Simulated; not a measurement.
A series of runs on Te2Pd (1T monolayer).

The cell holds 3 atoms: 1 Pd and 2 Te. Its edges and angles: a = 3.971 Å, b = 3.971 Å, c = 28.600 Å, α = 90.0°, β = 90.0°, γ = 120.0°. Vacuum lies along c.

```
Pd Te
1.0
     3.97104    0.00000    0.00000
    -1.98552    3.43902    0.00000
     0.00000    0.00000   28.60000
Pd Te
1 2
Direct
  0.00000 0.00000 0.50000
  0.33333 0.66667 0.54757
  0.66667 0.33333 0.45243
```

The structure was relaxed with PBEsol. The runs that relaxed it are not among those shown. Spin-orbit coupling is left out unless a run names it. PAW set soft_2, made with PBE.

G0W0 on PBEsol, 6×6×1 mesh, default PAW files, bands and screening cutoff raised together. Program: an electronic-structure code.

| run | 1000 / bands | G0W0 gap (eV) |
| --- | --- | --- |
| 979 bands, 105 eV | 1.021 | 0.908 |
| 544 bands, 70 eV | 1.838 | 0.875 |
| 110 bands, 21 eV | 9.091 | 0.612 |

Question: Fit the values against 1000 / bands by a straight line and predict the withheld run, 266 bands, 42 eV (1000 / bands = 3.759). How good is the prediction?

Least squares: the means are x = 3.984 and y = 0.798 eV; Σ(x − x̄)(y − ȳ) = -1.441 and Σ(x − x̄)² = 39.46, so the slope is -0.03652.

G0W0: 0.944 −0.0365 x eV, with an r.m.s. residual of 0.001 eV. It predicts 0.807 eV; the run gave 0.794 eV, a miss of −0.013 eV, 4 % of the range of the series. The prediction is good.

The intercept estimates the gap at the basis limit on this mesh; the two highest rungs alone give 0.950 eV.

Limits: not at the basis limit; coarse mesh for a sheet; no spin polarisation; d states lean on the start; no spin-orbit coupling.

Wall times in the study that this comes from, which may hold more runs than are used here (G0W0, PBEsol, Te2Pd, 3 atoms, k-mesh 6×6×1, cutoff 420 eV, contour deformation), all on 4 threads of Arm Neoverse V1, shared host:

| empty bands | screening cutoff | wall time |
| --- | --- | --- |
| 519 | 70 eV | 3.7 min |
| 241 | 42 eV | 56 s |
| 85 | 21 eV | 21 s |
| 954 | 105 eV | 14 min |

[Paths, hosts, dates, memory and timing lines, banners, echoed tables and standing remarks are left out of the program output.]

[Logs are printed without paths, hosts, clocks, repeated set-up lines and the standing remarks that a program may print on its own settings, such as how far it seeks lower states.]

[Runs of the session that timed out or met a known fault of the program may be left out.]

[Cells called generated may have been cut or substituted from an entry of the Crystallography Open Database or the Materials Project.]

[Hosts, paths, dates, database ids (printed as entryN), source tags and the programs' standing remarks are cut or masked in the printed files.]
